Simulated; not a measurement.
# BiCl3 (model cell, started as ReO3 type): following an unstable mode, part 2 of 3

Which phase does BiCl3 (model cell, started as ReO3 type) fall into along its unstable mode, and how much energy does it gain?

DFT PBE, scalar-relativistic, plane waves, PAW.

So far, highest frequency on the path or at a solved wavevector (cm⁻¹): step 2 (phonons on a q mesh) 296. Also lowest frequency on the path (cm⁻¹): step 2 -96.9.

The structure was built from a prototype and need not be the compound's stable phase.

**6. Relaxing from the distorted cell**

Starting from the lowest point found, all atoms and the cell are let go, so that strain and other modes of the same symmetry can join in.

Input file input.yaml:

```yaml
crystal:
  lattice:
    - [5.4453001121, 0.0, 0.0]
    - [0.0, 5.4453001121, 0.0]
    - [0.0, 0.0, 5.4453001121]
  atoms:
    - { symbol: Bi, position: [0.0, 0.0059994113, 0.0059994113] }
    - { symbol: Cl, position: [0.5, -0.0050820013, -0.0050820013] }
    - { symbol: Cl, position: [0.0, 0.4747970248, -0.0050820013] }
    - { symbol: Cl, position: [0.0, -0.0050820013, 0.4747970248] }
kpoints:
  mp_grid: { grid: [4, 4, 4] }
hamiltonian:
  xc: pbe
scf:
  occupations: { method: fixed }
output:
  forces: true
  stress: true
  eigenvalues: true
relax:
  adjacent_minimum: "off"
  f_tol: 0.002
  max_steps: 120
  cell: { stress_tol: 0.03 }
```

Started as:

```
dft run input.yaml --threads 4 --pin off --max-ram 7168MiB --backend cpu --events-out ev --progress --plain --runs-dir out
```

Numbers of over 12 decimals in the logs are rounded to 6 here.

Log:

```text
[...]
Crystal: 4 atoms, lattice volume = 161.460 Å³
Basis set: ecut = 420 eV, 3119 PW (Γ), exchange–correlation on 80×80×80 points (8 copies of the dense FFT grid, shifted against one another)
Bands: 22, of which v1, the nominal top of the filled ones, is band 18 counted from 1 (17 counted from 0)
Symmetry: 4 space group operations
[...]
k-points: 21 of 64 (time reversal used)
[...]
SCF iter   1: F=—  HF=-15638.673898 eV  |F-HF|=—  |Δ(HF+E_count)|=         —  Δρ=1.27e-3  dr2=6.84e-3  ethr=1.77e-3  ⟨swp⟩=5.2  Hψ=2002  notcnv=0  defer=34
[...]
SCF iter   6: F=-15638.676697 eV  HF=-15638.676697 eV  |F-HF|=1.04e-8  |Δ(HF+E_count)|=   9.19e-8  Δρ=4.20e-6  dr2=3.42e-8  ethr=2.78e-10  ⟨swp⟩=10.9  Hψ=2974  notcnv=0
SCF 1 converged in 6 iterations: F = -15638.676697 eV  dr2 = 3.42e-8
[...]
relax step   1: F+E_penalty+E_count = -15638.67669692 eV  Δ(F+E_penalty+E_count) = +0.000e0 eV  max|allowed force component| = 8.639e-2 eV/Å  Δτ_max = 0.0000 Å  P = +0.795 GPa  Ω = 161.460 Å³  (6 SCF iters, dr2 threshold 1.00e-7 eV, accepted)
Crystal: 4 atoms, lattice volume = 166.800 Å³
Basis set: ecut = 420 eV, 3247 PW (Γ), exchange–correlation on 80×80×80 points (8 copies of the dense FFT grid, shifted against one another)
[...]
iter 1 solved again at ethr=2.42e-5 eV; its pass at ethr=3.10e-3 eV (dr2=8.72e-3 eV) is discarded
[...]
SCF iter   6: F=-15638.695561 eV  HF=-15638.695562 eV  |F-HF|=1.44e-7  |Δ(HF+E_count)|=   5.53e-7  Δρ=4.07e-6  dr2=6.01e-8  ethr=1.11e-9  ⟨swp⟩=9.3  Hψ=2691  notcnv=0
SCF 2 converged in 6 iterations: F = -15638.695561 eV  dr2 = 6.01e-8
[...]
relax step   2: F+E_penalty+E_count = -15638.69556136 eV  Δ(F+E_penalty+E_count) = -1.886e-2 eV  max|allowed force component| = 1.547e-1 eV/Å  Δτ_max = 0.0351 Å  P = -0.179 GPa  Ω = 166.800 Å³  energy of the carried Pulay correction = -3.650e-4 eV  (6 SCF iters, dr2 threshold 4.00e-7 eV, accepted)
Crystal: 4 atoms, lattice volume = 166.668 Å³
[...]
SCF iter   6: F=-15638.704645 eV  HF=-15638.704645 eV  |F-HF|=7.26e-8  |Δ(HF+E_count)|=   7.01e-7  Δρ=7.19e-6  dr2=1.51e-7  ethr=1.11e-9  ⟨swp⟩=10.0  Hψ=2908  notcnv=0
SCF 3 converged in 6 iterations: F = -15638.704645 eV  dr2 = 1.51e-7
relax step   3: F+E_penalty+E_count = -15638.70464486 eV  Δ(F+E_penalty+E_count) = -9.083e-3 eV  max|allowed force component| = 1.238e-1 eV/Å  Δτ_max = 0.0811 Å  P = -0.164 GPa  Ω = 166.668 Å³  energy of the carried Pulay correction = -3.562e-4 eV  (6 SCF iters, dr2 threshold 4.00e-7 eV, accepted)
[...]
relax step   4: F+E_penalty+E_count = -15638.71632802 eV  Δ(F+E_penalty+E_count) = -1.168e-2 eV  max|allowed force component| = 1.061e-1 eV/Å  Δτ_max = 0.0514 Å  P = -0.101 GPa  Ω = 169.234 Å³  energy of the carried Pulay correction = -5.275e-4 eV  (6 SCF iters, dr2 threshold 4.00e-7 eV, accepted)
[...]
relax step   5: F+E_penalty+E_count = -15638.72125956 eV  Δ(F+E_penalty+E_count) = -4.932e-3 eV  max|allowed force component| = 1.701e-2 eV/Å  Δτ_max = 0.0246 Å  P = +0.067 GPa  Ω = 170.714 Å³  energy of the carried Pulay correction = -6.252e-4 eV  (5 SCF iters, dr2 threshold 4.00e-7 eV, accepted)
[...]
relax step   6: F+E_penalty+E_count = -15638.72166990 eV  Δ(F+E_penalty+E_count) = -4.103e-4 eV  max|allowed force component| = 4.411e-2 eV/Å  Δτ_max = 0.0133 Å  P = -0.081 GPa  Ω = 172.077 Å³  energy of the carried Pulay correction = -7.143e-4 eV  (6 SCF iters, dr2 threshold 2.40e-8 eV, accepted)
[...]
relax step   7: F+E_penalty+E_count = -15638.72206979 eV  Δ(F+E_penalty+E_count) = -3.999e-4 eV  max|allowed force component| = 1.286e-3 eV/Å  Δτ_max = 0.0139 Å  P = +0.000 GPa  Ω = 172.704 Å³  energy of the carried Pulay correction = -7.551e-4 eV  (5 SCF iters, dr2 threshold 1.22e-7 eV, accepted)
[...]
relax step   8: F+E_penalty+E_count = -15638.72207856 eV  Δ(F+E_penalty+E_count) = -8.773e-6 eV  max|allowed force component| = 3.085e-3 eV/Å  Δτ_max = 0.0031 Å  P = -0.003 GPa  Ω = 172.770 Å³  energy of the carried Pulay correction = -7.594e-4 eV  (8 SCF iters, accepted)
[...]
relax step   9: F+E_penalty+E_count = -15638.72208544 eV  Δ(F+E_penalty+E_count) = -6.878e-6 eV  max|allowed force component| = 4.409e-4 eV/Å  Δτ_max = 0.0015 Å  P = -0.005 GPa  Ω = 172.794 Å³  energy of the carried Pulay correction = -7.610e-4 eV  (5 SCF iters, dr2 threshold 5.95e-10 eV, accepted)
[...]
SCF iter   7: F=-15638.723002 eV  HF=-15638.723002 eV  |F-HF|=1.82e-12  |Δ(HF+E_count)|=  1.07e-10  Δρ=5.50e-8  dr2=8.41e-12  ethr=1.00e-12  ⟨swp⟩=12.0  Hψ=3717  notcnv=0
SCF 10 converged in 7 iterations: F = -15638.723002 eV  dr2 = 8.41e-12
relax step  10: F+E_penalty+E_count = -15638.72300182 eV  Δ(F+E_penalty+E_count) = -9.164e-4 eV  max|allowed force component| = 4.294e-4 eV/Å  Δτ_max = 0.0000 Å  P = -0.003 GPa  Ω = 172.794 Å³  stress off target by 7.37e-3 GPa  SCF on the basis re-selected at this cell (its energy is not comparable with the rows above)  (7 SCF iters)
basis re-selected at this cell: Δ(F+E_penalty+E_count) = -9.164e-4 eV, ΔP = +0.002 GPa vs the last step (what re-selecting the basis moved, of the pressure what is left beyond the Pulay correction that the steps carried, after the strain that the cell walked since its last selection, with what the two solves' SCF thresholds leave and, on support functions, any second-order correction that the steps lacked; it is no m [...]
SCF converged after 7 iterations
Free energy (F): -15638.723002 eV
[...]
Internal energy: -15638.723002 eV  (E = F + TS)
E sigma→0 (E₀):  -15638.723002 eV
Fermi energy:    -0.139909 eV
[...]
--- Forces (eV/Å), atoms counted from 1 ---
  atom   1  Bi    -0.00000000     0.00031743     0.00031743
  atom   2  Cl     0.00000000     0.00039294     0.00039294
  atom   3  Cl     0.00000000    -0.00028084    -0.00042933
  atom   4  Cl     0.00000000    -0.00042933    -0.00028084
  max |Σ_I F_I| component: 2.01e-7 eV/Å
--- Stress (GPa, compression-positive) ---
       -0.003634       0.000000      -0.000000
        0.000000      -0.002584       0.004784
       -0.000000       0.004784      -0.002584
  P = ⅓ Tr σ = -0.0029 GPa (-0.029 kbar)
--- Band table (eV; the first three rows and the last of 21) ---
  k-point 0: bands = [... 14 lower, -1.3959, -1.3906, -1.3750, -1.2891, 5.0721, 5.1833, 5.6011, 5.6265]
  k-point 1: bands = [... 14 lower, -1.4694, -1.4046, -1.3854, -1.3213, 4.0979, 5.1494, 5.2380, 6.0523]
  k-point 2: bands = [... 14 lower, -1.5165, -1.4164, -1.4035, -1.3399, 2.8300, 5.1208, 5.1393, 6.9406]
  k-point 20: bands = [... 14 lower, -1.0547, -0.9733, -0.9466, -0.1399, 1.8539, 1.9540, 2.0456, 6.9546]
--- Relaxed structure (9 steps of the walk, 9 accepted, 1 SCFs on fresh bases) ---
  F+E_penalty+E_count = -15638.72300182 eV   max|allowed force component| = 4.294e-4 eV/Å   (the final SCF, on the basis selected at the relaxed cell)
  cell:  # Å, volume = 172.7939 Å³
    - [5.397704, 0, 0]
    - [0, 5.661304, 0.194646]
    - [0, 0.194646, 5.661304]
  atoms:
    - { symbol: Bi, position: [0, 0.031949, 0.031949] }
    - { symbol: Cl, position: [0.5, -0.024869, -0.024869] }
    - { symbol: Cl, position: [0, 0.476899, -0.013347] }
    - { symbol: Cl, position: [0, -0.013347, 0.476899] }
```

Elapsed: 17 s, on 4 threads of Arm Neoverse V2, shared host; peak memory 0.45 GiB.

The steps of the relaxation:

| step | energy less that of the first step (eV) | largest force component (eV/Å) | pressure (GPa) | volume (Å³) |
| --- | --- | --- | --- | --- |
| 1 | 0.0000 | 0.0864 | 0.80 | 161.46 |
| 2 | -0.0189 | 0.1547 | -0.18 | 166.80 |
| 3 | -0.0279 | 0.1238 | -0.16 | 166.67 |
| 4 | -0.0396 | 0.1061 | -0.10 | 169.23 |
| 5 | -0.0446 | 0.0170 | 0.07 | 170.71 |
| 6 | -0.0450 | 0.0441 | -0.08 | 172.08 |
| 7 | -0.0454 | 0.0013 | 0.00 | 172.70 |
| 8 | -0.0454 | 0.0031 | 0.00 | 172.77 |
| 9 | -0.0454 | 0.0004 | -0.01 | 172.79 |
| 10* | -0.0463 | 0.0004 | 0.00 | 172.79 |

Relaxation steps marked * repeat the geometry before them on a plane-wave basis chosen anew for their cell, so energy and pressure can jump there.

The run keeps the 4 symmetry operations that it works with, so distortions that break them were not tested.

```csv
"conventional cell, symmetrised",before,after,change
a (Å),5.445,5.398,-0.9 %
b (Å),7.701,7.731,+0.4 %
c (Å),7.701,8.282,+7.5 %
volume (Å³/atom),40.37,43.20,+7.0 %
```

The atoms that moved most (Å, as changes of fractional coordinates times the final cell):

```
atom     dx      dy      dz  length
 Bi1  0.000   0.152   0.152   0.215
 Cl2  0.000  -0.116  -0.116   0.164
 Cl4  0.000  -0.046   0.010   0.048
 Cl3  0.000   0.010  -0.046   0.048
```

Final coordinates:

```cif
data_structure
_symmetry_space_group_name_H-M 'P 1'
_symmetry_Int_Tables_number 1
_cell_length_a 5.3977
_cell_length_b 5.6646
_cell_length_c 5.6646
_cell_angle_alpha 86.062
_cell_angle_beta 90.000
_cell_angle_gamma 90.000
_cell_volume 172.79
loop_
_atom_site_label
_atom_site_type_symbol
_atom_site_fract_x
_atom_site_fract_y
_atom_site_fract_z
_atom_site_occupancy
Bi1 Bi 0.00000 0.03195 0.03195 1
Cl2 Cl 0.50000 0.97513 0.97513 1
Cl3 Cl 0.00000 0.47690 0.98665 1
Cl4 Cl 0.00000 0.98665 0.47690 1
```

This step gave:

| Item | Value |
| --- | --- |
| pressure | -0.002934 GPa |
| gap on the k-mesh | 1.994 eV |
| volume per atom | 43.20 Å³ |

The distorted start has space group Amm2; the relaxation ends in Amm2.

**7. The new phase in its own primitive cell**

The relaxed structure is symmetrised, reduced to its primitive cell and relaxed tightly, as its phonons need.

Input file input.yaml:

```yaml
crystal:
  lattice:
    - [5.3977037411, 0.0, 0.0]
    - [0.0, 3.865510812, 4.1407820321]
    - [0.0, -3.865510812, 4.1407820321]
  atoms:
    - { symbol: Bi, position: [0.0, 0.03194917, 0.03194917] }
    - { symbol: Cl, position: [0.5, 0.9751309096, 0.9751309096] }
    - { symbol: Cl, position: [0.0, 0.4768988626, 0.9866534912] }
    - { symbol: Cl, position: [0.0, 0.9866534912, 0.4768988626] }
kpoints:
  mp_grid: { grid: [6, 4, 4] }
hamiltonian:
  xc: pbe
scf:
  occupations: { method: fixed }
output:
  forces: true
  stress: true
  eigenvalues: true
relax:
  adjacent_minimum: "off"
  f_tol: 0.001
  max_steps: 60
  cell: { stress_tol: 0.01 }
```

Log:

```text
[...]
Crystal: 4 atoms, lattice volume = 172.794 Å³
Basis set: ecut = 420 eV, 3391 PW (Γ), exchange–correlation on 80×80×80 points (8 copies of the dense FFT grid, shifted against one another)
Bands: 22, of which v1, the nominal top of the filled ones, is band 18 counted from 1 (17 counted from 0)
Symmetry: 4 space group operations
[...]
k-points: 28 of 96 (time reversal used)
[...]
--- Relaxed structure (8 steps of the walk, 7 accepted, 1 SCFs on fresh bases) ---
[...]
cell:  # Å, volume = 172.5010 Å³
    - [5.408889, 0.0, 0.0]
    - [0.0, 3.850544, 4.141250]
    - [0.0, -3.850544, 4.141250]
  atoms:
    - { symbol: Bi, position: [0.0, 0.029934, 0.029934] }
    - { symbol: Cl, position: [0.5, 0.981598, 0.981598] }
    - { symbol: Cl, position: [0.0, 0.475991, 0.983110] }
    - { symbol: Cl, position: [0.0, 0.983110, 0.475991] }
[key lines of the parts left out:]
SCF converged after 5 iterations
Free energy (F): -15638.734513 eV
Fermi energy:    -0.115606 eV
P = ⅓ Tr σ = 0.0001 GPa (0.001 kbar)
```

Elapsed: 21 s, on 4 threads; peak memory 0.47 GiB; 81 s of CPU time.

Step by step:

```
step  energy less that of the first step (eV)  largest force component (eV/Å)  pressure (GPa)  volume (Å³)
   1                                   0.0000                          0.0294           -0.03       172.79
   2                                  -0.0006                          0.0136            0.01       172.86
   3                                  -0.0008                          0.0057            0.00       172.99
   4                                  -0.0009                          0.0032            0.00       172.87
   5                                  -0.0009                          0.0022            0.00       172.64
   6                                  -0.0009                          0.0266           -0.04       172.60
   7                                  -0.0009                          0.0006            0.00       172.58
   8                                  -0.0009                          0.0004            0.00       172.50
  9*                                  -0.0009                          0.0004            0.00       172.50
```

Relaxation steps marked * repeat the geometry before them on a plane-wave basis chosen anew for their cell, so energy and pressure can jump there. Relaxation step 6 was tried and not accepted.

Forces are held to the 4 operations that the run works with; a distortion that breaks them can't arise in this run.

| conventional cell, symmetrised | before | after | change |
| --- | --- | --- | --- |
| a (Å) | 5.398 | 5.409 | +0.2 % |
| b (Å) | 7.731 | 7.701 | -0.4 % |
| c (Å) | 8.282 | 8.282 | +0.0 % |
| volume (Å³/atom) | 43.20 | 43.13 | -0.2 % |

The atoms that moved most (Å, as changes of fractional coordinates times the final cell):

| atom | dx | dy | dz | length |
| --- | --- | --- | --- | --- |
| Cl2 | 0.000 | 0.000 | 0.054 | 0.054 |
| Cl3 | 0.000 | 0.010 | -0.018 | 0.021 |
| Cl4 | 0.000 | -0.010 | -0.018 | 0.021 |
| Bi1 | 0.000 | 0.000 | -0.017 | 0.017 |

Numbers from this step:

* pressure: 9.09e-5 GPa
* gap on the k-mesh: 1.928 eV
* volume per atom: 43.13 Å³
* direct gap on mesh: 1.928 eV

The largest force component left is 0.42 meV/Å and the pressure is 0.000 GPa, within the tolerances set. The cell now holds 43.13 Å³/atom.

(Part 2 of 3 ends here.)

[Logs are printed without paths, hosts, clocks, repeated set-up lines and the standing remarks that a program may print on its own settings, such as how far it seeks lower states.]

[Hosts, paths, dates, database ids (printed as entryN), source tags and the programs' standing remarks are cut or masked in the printed files.]
